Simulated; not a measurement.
# Random alloy of the zinc-blende InAs-InSb line, x = 0.25 (64 atoms) under strain

How stiff is random alloy of the zinc-blende InAs-InSb line, x = 0.25 (64 atoms)?

Program: an electronic-structure code. Level of theory: Kohn-Sham DFT, revPBE, PAW (set soft_2), plane waves. Results are calculated unless marked as measured.

**1. Starting point**

The cell holds 64 atoms: 32 In, 24 As and 8 Sb. Cell: a = 12.600 Å, b = 12.600 Å, c = 12.600 Å, α = 90.0°, β = 90.0°, γ = 90.0°. It derives from InAs (zinc-blende InAs-InSb) and InSb, repeated 2×2×2. Zinc-blende InAs-InSb: 64 atoms, 8 of 32 As sites given to Sb at random, cell and internal coordinates interpolated linearly between the end members (Vegard's rule); not relaxed, displaced by a Gaussian of 0.02 Å. Lattice constants are starting values near those of PBE.

Limits known from the start: Sampling is at Γ alone. Spin–orbit coupling is left out, which matters for the levels of the heavy elements.

**2. Single point at the start**

A single point comes first, to see the forces before anything moves.

input.yaml

```yaml
crystal:
  lattice:
    - [12.6, 0.0, 0.0]
    - [0.0, 12.6, 0.0]
    - [0.0, 0.0, 12.6]
  atoms:
    - { symbol: In, position: [0.00258, 0.99903, 0.99916] }
    - { symbol: As, position: [0.1233, 0.12637, 0.12135] }
    - { symbol: In, position: [0.00277, 0.24879, 0.25051] }
    - { symbol: As, position: [0.1246, 0.37732, 0.37173] }
    - { symbol: In, position: [0.24949, 0.99939, 0.2518] }
    - { symbol: As, position: [0.37325, 0.12473, 0.37361] }
    - { symbol: In, position: [0.25007, 0.25093, 0.99825] }
    - { symbol: As, position: [0.37682, 0.37643, 0.1258] }
    - { symbol: In, position: [0.00143, 0.99891, 0.4998] }
    - { symbol: Sb, position: [0.12351, 0.12457, 0.62584] }
    - { symbol: In, position: [0.9989, 0.24937, 0.74891] }
    - { symbol: As, position: [0.12366, 0.37393, 0.87498] }
    - { symbol: In, position: [0.24823, 0.00037, 0.75263] }
    - { symbol: As, position: [0.37618, 0.1247, 0.87359] }
    - { symbol: In, position: [0.24881, 0.25269, 0.50008] }
    - { symbol: As, position: [0.37399, 0.3753, 0.62833] }
    - { symbol: In, position: [0.00019, 0.50098, 0.00048] }
    - { symbol: As, position: [0.12444, 0.62319, 0.12445] }
    - { symbol: In, position: [0.99967, 0.75093, 0.25133] }
    - { symbol: Sb, position: [0.12648, 0.87545, 0.3764] }
    - { symbol: In, position: [0.2488, 0.50199, 0.25081] }
    - { symbol: As, position: [0.37453, 0.62578, 0.37488] }
    - { symbol: In, position: [0.2518, 0.75241, 0.00347] }
    - { symbol: As, position: [0.37278, 0.87271, 0.1242] }
    - { symbol: In, position: [0.00025, 0.50139, 0.5005] }
    - { symbol: Sb, position: [0.12179, 0.62451, 0.62631] }
    - { symbol: In, position: [0.00037, 0.75121, 0.74965] }
    - { symbol: Sb, position: [0.12468, 0.8753, 0.87565] }
    - { symbol: In, position: [0.25031, 0.50019, 0.74894] }
    - { symbol: As, position: [0.3756, 0.62519, 0.87679] }
    - { symbol: In, position: [0.2519, 0.75029, 0.4994] }
    - { symbol: Sb, position: [0.37399, 0.87567, 0.62512] }
    - { symbol: In, position: [0.49945, 7.0e-05, 0.99902] }
    - { symbol: As, position: [0.62611, 0.12429, 0.12694] }
    - { symbol: In, position: [0.50064, 0.25094, 0.24826] }
    - { symbol: As, position: [0.62527, 0.37618, 0.37349] }
    - { symbol: In, position: [0.74958, 5.0e-05, 0.24782] }
    - { symbol: As, position: [0.8755, 0.12634, 0.37364] }
    - { symbol: In, position: [0.75056, 0.24792, 0.99994] }
    - { symbol: As, position: [0.87244, 0.37678, 0.12565] }
    - { symbol: In, position: [0.49996, 0.99877, 0.50202] }
    - { symbol: As, position: [0.62812, 0.12205, 0.62696] }
    - { symbol: In, position: [0.50258, 0.25054, 0.7481] }
    - { symbol: As, position: [0.62637, 0.37471, 0.87404] }
    - { symbol: In, position: [0.74805, 0.00087, 0.75126] }
    - { symbol: As, position: [0.87401, 0.12583, 0.87318] }
    - { symbol: In, position: [0.75127, 0.25007, 0.4997] }
    - { symbol: As, position: [0.87484, 0.37638, 0.62619] }
    - { symbol: In, position: [0.50084, 0.50022, 0.00012] }
    - { symbol: As, position: [0.62598, 0.62537, 0.12608] }
    - { symbol: In, position: [0.49951, 0.74614, 0.25165] }
    - { symbol: As, position: [0.62847, 0.8757, 0.37484] }
    - { symbol: In, position: [0.74978, 0.49981, 0.25003] }
    - { symbol: Sb, position: [0.87322, 0.62418, 0.37342] }
    - { symbol: In, position: [0.75039, 0.74953, 0.00079] }
    - { symbol: As, position: [0.87472, 0.87657, 0.12534] }
    - { symbol: In, position: [0.50348, 0.49699, 0.49897] }
    - { symbol: Sb, position: [0.62643, 0.62901, 0.62461] }
    - { symbol: In, position: [0.50007, 0.74964, 0.75211] }
    - { symbol: Sb, position: [0.62454, 0.87608, 0.87449] }
    - { symbol: In, position: [0.74798, 0.5005, 0.7508] }
    - { symbol: As, position: [0.87705, 0.62482, 0.87402] }
    - { symbol: In, position: [0.75089, 0.75038, 0.50045] }
    - { symbol: As, position: [0.87488, 0.87684, 0.62559] }
kpoints:
  mp_grid: { grid: [1, 1, 1] }
hamiltonian:
  xc: revpbe
scf:
  occupations: { method: gaussian, width: 0.05 }
output:
  forces: true
```

On the command line:

```console
$ dft run input.yaml --threads 4 --pin off --max-ram 8192MiB --backend cpu --events-out ev --progress --plain --runs-dir out
```

Numbers of over 12 decimals in the logs are rounded to 6 here.

The program printed:

```text
[...]
Pseudopotentials: kind: paw
Pseudopotential: In, paw, valence charge 13, recommended cutoff 420 eV (normal), In.paw
Pseudopotential: As, paw, valence charge 15, recommended cutoff 420 eV (normal), As.paw
Pseudopotential: Sb, paw, valence charge 15, recommended cutoff 420 eV (normal), Sb.paw
[... 5 lines on functional and potentials left out ...]
Crystal: 64 atoms, lattice volume = 2000.376 Å³
Basis set: ecut = 420 eV, 39127 PW (Γ), exchange–correlation on 180×180×180 points (8 copies of the dense FFT grid, shifted against one another)
Bands: 512, of which v1, the nominal top of the filled ones, is band 448 counted from 1 (447 counted from 0)
Symmetry: 1 space group operations
Space group: P1 (ITA 1), of the structure as read, at distance tolerance 1.3e-4 Å
k-points: 1
[... 10 lines on functional and potentials left out ...]
Initial density: superposition of atomic densities (neutral atoms: chi_scale 0, normalization atom), corrected by the library's trained network
Initial wavefunctions: pseudopotential atomic-orbital guess
[...]
SCF iter   1: F=—  HF=-347903.675962 eV  |F-HF|=—  |Δ(HF+E_count)|=         —  Δρ=1.84e-3  dr2=7.08e-2  ethr=1.77e-3  ⟨swp⟩=6.0  Hψ=1987  notcnv=0  defer=8
preconditioner: auto → LDOS  [metal: Δε(μ)=0.024 eV  Ē_g=12.985 eV  σ=0.050 eV  W_gap=0.25  n_scr=460 (ndim 8)  ℏωp=19.9 eV  f_vac=0.126  D(μ)=58.14/eV (n_scr^D=436)  β→1.0]
[...]
SCF iter  10: F=—  HF=-347903.651308 eV  |F-HF|=—  |Δ(HF+E_count)|=   3.27e-8  Δρ=1.30e-6  dr2=2.56e-7  ethr=5.76e-11  ⟨swp⟩=2.0  Hψ=520  notcnv=0  defer=59
SCF iter  11: F=-347903.651307 eV  HF=-347903.651307 eV  |F-HF|=2.90e-8  |Δ(HF+E_count)|=   4.07e-8  Δρ=6.81e-7  dr2=3.62e-8  ethr=1.12e-11  ⟨swp⟩=2.0  Hψ=1515  notcnv=0
SCF 1 converged in 11 iterations: F = -347903.651307 eV  dr2 = 3.62e-8
[...]
SCF converged after 11 iterations
Free energy (F): -347903.651307 eV
Harris-Foulkes:  -347903.651307 eV  (|F-HF|=2.90e-8)
Internal energy: -347903.576667 eV  (E = F + TS)
E sigma→0 (E₀):  -347903.613987 eV
Entropy (-TS):   -0.074641 eV (-1.166 meV/atom)
Fermi energy:    6.988345 eV
--- Per-component energies (eV) ---
[...]
Σ components = -347903.651307   (vs F -347903.651307, Δ=0.00e0)
--- Forces (eV/Å), atoms counted from 1 ---
  atom   1  In    -0.97167857     0.79639363     0.67388225
  atom   2  As     0.24616397    -0.08907391     0.24275612
  atom   3  In    -0.24591402     0.13211685    -0.17230639
  atom   4  As     0.01304296    -0.07444914     0.29834742
[...]
atom  64  As    -0.05000414    -0.01458679    -0.02474926
  max |Σ_I F_I| component: 9.04e-5 eV/Å
```

Elapsed: 39 s, on 4 threads of Arm Neoverse V1, shared host; peak memory 3 GiB.

The column dr2 measures how far the density is from self-consistency, as an energy; F and HF (Harris–Foulkes) agree once it is small.

The r.m.s. force at the start is 0.42 eV/Å.

**3. Cell and atoms relaxed**

The cell is relaxed with the atoms, since the starting lattice needn't suit this functional.

input.yaml

```yaml
crystal:
  lattice:
    - [12.6, 0.0, 0.0]
    - [0.0, 12.6, 0.0]
    - [0.0, 0.0, 12.6]
  atoms:
    [... the 64 atom lines of step 2 ...]
kpoints:
  mp_grid: { grid: [1, 1, 1] }
hamiltonian:
  xc: revpbe
scf:
  occupations: { method: gaussian, width: 0.05 }
output:
  forces: true
relax:
  f_tol: 0.05
  max_steps: 150
  cell: {}
```

The program printed:

```text
[...]
Crystal: 64 atoms, lattice volume = 2000.376 Å³
Basis set: ecut = 420 eV, 39127 PW (Γ), exchange–correlation on 180×180×180 points (8 copies of the dense FFT grid, shifted against one another)
Bands: 538, of which v1, the nominal top of the filled ones, is band 448 counted from 1 (447 counted from 0)
Symmetry: 1 space group operations
[...]
k-points: 1
[...]
SCF iter   1: F=—  HF=-347903.679429 eV  |F-HF|=—  |Δ(HF+E_count)|=         —  Δρ=1.87e-3  dr2=7.21e-2  ethr=1.77e-3  ⟨swp⟩=6.0  Hψ=2086  notcnv=0  defer=29
[...]
SCF iter  10: F=—  HF=-347903.651308 eV  |F-HF|=—  |Δ(HF+E_count)|=   3.11e-8  Δρ=1.30e-6  dr2=2.52e-7  ethr=5.64e-11  ⟨swp⟩=2.0  Hψ=520  notcnv=0  defer=85
SCF iter  11: F=-347903.651307 eV  HF=-347903.651307 eV  |F-HF|=3.53e-8  |Δ(HF+E_count)|=   3.91e-8  Δρ=7.02e-7  dr2=4.08e-8  ethr=1.12e-11  ⟨swp⟩=2.0  Hψ=1524  notcnv=0
SCF 1 converged in 11 iterations: F = -347903.651307 eV  dr2 = 4.08e-8
[...]
relax step   1: F+E_penalty+E_count = -347903.65130745 eV  Δ(F+E_penalty+E_count) = +0.000e0 eV  max|allowed force component| = 1.433e0 eV/Å  Δτ_max = 0.0000 Å  P = +2.187 GPa  Ω = 2000.376 Å³  (11 SCF iters, dr2 threshold 1.00e-7 eV, accepted)
[...]
relax step   2: F+E_penalty+E_count = -347905.89413310 eV  Δ(F+E_penalty+E_count) = -2.243e0 eV  max|allowed force component| = 3.697e-1 eV/Å  Δτ_max = 0.1949 Å  P = -0.616 GPa  Ω = 2115.226 Å³  energy of the carried Pulay correction = -2.369e-2 eV  (11 SCF iters, dr2 threshold 6.40e-6 eV, accepted)
[...]
relax step   3: F+E_penalty+E_count = -347906.17333119 eV  Δ(F+E_penalty+E_count) = -2.792e-1 eV  max|allowed force component| = 1.362e-1 eV/Å  Δτ_max = 0.0914 Å  P = +0.014 GPa  Ω = 2079.834 Å³  energy of the carried Pulay correction = -1.653e-2 eV  (8 SCF iters, dr2 threshold 6.40e-6 eV, accepted)
[...]
relax step   4: F+E_penalty+E_count = -347906.09836184 eV  Δ(F+E_penalty+E_count) = +7.497e-2 eV  max|allowed force component| = 1.625e-1 eV/Å  Δτ_max = 0.0752 Å  P = +0.063 GPa  Ω = 2074.850 Å³  energy of the carried Pulay correction = -1.551e-2 eV  (7 SCF iters, dr2 threshold 1.16e-6 eV, rejected (line search))
[...]
relax step   5: F+E_penalty+E_count = -347906.19267540 eV  Δ(F+E_penalty+E_count) = -1.934e-2 eV  max|allowed force component| = 3.739e-2 eV/Å  Δτ_max = 0.0373 Å  P = +0.001 GPa  Ω = 2080.094 Å³  energy of the carried Pulay correction = -1.659e-2 eV  (14 SCF iters, accepted)
[...]
relax step   6: F+E_penalty+E_count = -347906.19663773 eV  Δ(F+E_penalty+E_count) = -3.962e-3 eV  max|allowed force component| = 1.938e-2 eV/Å  Δτ_max = 0.0106 Å  P = +0.001 GPa  Ω = 2079.827 Å³  energy of the carried Pulay correction = -1.653e-2 eV  (11 SCF iters, accepted)
[...]
relax step   7: F+E_penalty+E_count = -347906.21185838 eV  Δ(F+E_penalty+E_count) = -1.522e-2 eV  max|allowed force component| = 1.941e-2 eV/Å  Δτ_max = 0.0000 Å  P = -0.002 GPa  Ω = 2079.827 Å³  stress off target by 1.86e-2 GPa  SCF on the basis re-selected at this cell (its energy is not comparable with the rows above)  (6 SCF iters)
basis re-selected at this cell: Δ(F+E_penalty+E_count) = -1.522e-2 eV, ΔP = -0.003 GPa vs the last step (what re-selecting the basis moved, of the pressure what is left beyond the Pulay correction that the steps carried, after the strain that the cell walked since its last selection, [...]
SCF converged after 6 iterations
Free energy (F): -347906.211858 eV
[...]
Internal energy: -347906.181085 eV  (E = F + TS)
E sigma→0 (E₀):  -347906.196472 eV
Entropy (-TS):   -0.030773 eV (-0.481 meV/atom)
Fermi energy:    6.563071 eV
[...]
Σ components = -347906.211858   (vs F -347906.211858, Δ=0.00e0)
--- Forces (eV/Å), atoms counted from 1 ---
  atom   1  In     0.01386485    -0.00888349    -0.00575627
  atom   2  As    -0.00936389    -0.00044131     0.00187244
  atom   3  In     0.00820544    -0.00164691    -0.00194176
  atom   4  As    -0.00830843     0.00382096     0.00675509
[...]
atom  64  As    -0.01414028     0.01606569     0.01243487
  max |Σ_I F_I| component: 3.01e-6 eV/Å
--- Stress (GPa, compression-positive) ---
       -0.004259       0.004934      -0.008447
        0.004934       0.010630      -0.007573
       -0.008447      -0.007573      -0.012835
  P = ⅓ Tr σ = -0.0022 GPa (-0.022 kbar)
--- Relaxed structure (6 steps of the walk, 5 accepted, 1 SCFs on fresh bases) ---
  F+E_penalty+E_count = -347906.21185838 eV   max|allowed force component| = 1.941e-2 eV/Å   (the final SCF, on the basis selected at the relaxed cell)
  cell:  # Å, volume = 2079.8268 Å³
    - [12.713190, 0.00263558, -0.074070]
    - [0.00263558, 12.830731, -0.00914626]
    - [-0.074070, -0.00914626, 12.750762]
  atoms:
    - { symbol: In, position: [-0.00608257, 1.007861, 1.006489] }
    - { symbol: As, position: [0.124941, 0.130314, 0.125195] }
    - { symbol: In, position: [-0.000646889, 0.249496, 0.249392] }
    - { symbol: As, position: [0.126649, 0.373690, 0.370606] }
[...]
- { symbol: As, position: [0.870981, 0.880591, 0.625653] }
```

It took 4.6 min on 4 threads; peak memory 3.1 GiB; 18 min of CPU time.

The relaxation converged after 6 steps, with a largest force component of 0.019 eV/Å.

**4. Single point at the relaxed geometry**

One more single point at the end of the walk gives the fuller output and checks the residual forces.

input.yaml

```yaml
crystal:
  lattice:
    - [12.71319, 0.00264, -0.07407]
    - [0.00264, 12.83073, -0.00915]
    - [-0.07407, -0.00915, 12.75076]
  atoms:
    - { symbol: In, position: [0.99392, 0.00786, 0.00649] }
    - { symbol: As, position: [0.12494, 0.13031, 0.1252] }
    - { symbol: In, position: [0.99935, 0.2495, 0.24939] }
    - { symbol: As, position: [0.12665, 0.37369, 0.37061] }
    - { symbol: In, position: [0.256, 0.00779, 0.24328] }
    - { symbol: As, position: [0.37916, 0.13022, 0.37056] }
    [... 52 atom lines left out ...]
    - { symbol: In, position: [0.49402, 0.73936, 0.75979] }
    - { symbol: Sb, position: [0.62625, 0.8788, 0.87854] }
    - { symbol: In, position: [0.75479, 0.49193, 0.75714] }
    - { symbol: As, position: [0.87487, 0.62226, 0.87854] }
    - { symbol: In, position: [0.74712, 0.7624, 0.49854] }
    - { symbol: As, position: [0.87098, 0.88059, 0.62565] }
kpoints:
  mp_grid: { grid: [1, 1, 1] }
hamiltonian:
  xc: revpbe
scf:
  occupations: { method: gaussian, width: 0.05 }
output:
  forces: true
  stress: true
  populations: true
  dos:
    method: { smearing: { sigma: 0.15 } }
    de: 0.1
    projected: { site_lists: { As: [As], In: [In], Sb: [Sb] } }
  eigenvalues: true
  write_density: true
  write_potential: true
  volumetric_format: npy
  elf: true
```

The program printed:

```text
[...]
Crystal: 64 atoms, lattice volume = 2079.826 Å³
Basis set: ecut = 420 eV, 40631 PW (Γ), exchange–correlation on 180×180×180 points (8 copies of the dense FFT grid, shifted against one another)
Bands: 538, of which v1, the nominal top of the filled ones, is band 448 counted from 1 (447 counted from 0)
Symmetry: 1 space group operations
[...]
k-points: 1
[...]
SCF iter   1: F=—  HF=-347906.287568 eV  |F-HF|=—  |Δ(HF+E_count)|=         —  Δρ=2.53e-3  dr2=1.63e-1  ethr=1.77e-3  ⟨swp⟩=6.0  Hψ=1931  notcnv=0  defer=10
[...]
SCF iter  11: F=-347906.211860 eV  HF=-347906.211860 eV  |F-HF|=2.40e-8  |Δ(HF+E_count)|=   2.72e-8  Δρ=6.70e-7  dr2=3.26e-8  ethr=1.12e-11  ⟨swp⟩=14.0  Hψ=4163  notcnv=0
SCF 1 converged in 11 iterations: F = -347906.211860 eV  dr2 = 3.26e-8
[...]
SCF converged after 11 iterations
Free energy (F): -347906.211860 eV
[...]
Internal energy: -347906.181088 eV  (E = F + TS)
E sigma→0 (E₀):  -347906.196474 eV
Entropy (-TS):   -0.030772 eV (-0.481 meV/atom)
Fermi energy:    6.563071 eV
[...]
--- Forces (eV/Å), atoms counted from 1 ---
  atom   1  In     0.01364909    -0.00881546    -0.00575160
  atom   2  As    -0.00941835    -0.00018832     0.00169232
  atom   3  In     0.00841623    -0.00186482    -0.00164446
  atom   4  As    -0.00840069     0.00394801     0.00602289
  atom   5  In     0.00128140    -0.00102157     0.00342414
  atom   6  As    -0.00192649     0.00669693    -0.00429311
  atom   7  In     0.01129054    -0.00382346    -0.00543866
  atom   8  As    -0.00140317     0.00074475    -0.00089786
  atom   9  In     0.01653411    -0.00887488    -0.00226667
  atom  10  Sb    -0.00860973     0.01396970     0.01031092
  atom  11  In     0.01530967    -0.01061275    -0.01355262
  atom  12  As    -0.00895448     0.00609370     0.00369352
  atom  13  In     0.00284975    -0.01756116    -0.01393854
  atom  14  As    -0.00913015     0.00762277     0.00722090
[...]
atom  63  In     0.00018406    -0.00642552    -0.00438475
  atom  64  As    -0.01399716     0.01606369     0.01284700
  max |Σ_I F_I| component: 3.78e-5 eV/Å
--- Stress (GPa, compression-positive) ---
       -0.004266       0.005059      -0.008422
        0.005059       0.010654      -0.007313
       -0.008422      -0.007313      -0.012790
  P = ⅓ Tr σ = -0.0021 GPa (-0.021 kbar)
--- Band table (eV) ---
[...]
--- Löwdin populations: 64 sites ---
  site symbol       q [e]
     0     In     12.7727
     1     As     15.2681
     2     In     12.6980
[...]
63     As     15.2582
  spilling = 0.001300 (of n_electrons = 896.000000)
```

The job ended after 62 s (4 threads; peak memory 3.2 GiB; 3.9 min of CPU time).

Numbers from this run:

| Quantity | Value |
| --- | --- |
| free energy | -347906.2119 eV |
| free energy per atom | -5436.0346 eV/atom |
| SCF cycles | 11 |
| pressure | -0.002134 GPa |
| r.m.s. force component | 0.00682 eV/Å |
| longest force | 0.02626 eV/Å |
| Fermi energy | 6.563 eV |
| levels partly filled by over 2 per cent | 2 |
| spilling of the projection | 0.0013 |

(Part 1 of 3 ends here.)

[Logs are printed without paths, hosts, clocks, repeated set-up lines and the standing remarks that a program may print on its own settings, such as how far it seeks lower states.]

[Hosts, paths, dates, database ids (printed as entryN), source tags and the programs' standing remarks are cut or masked in the printed files.]
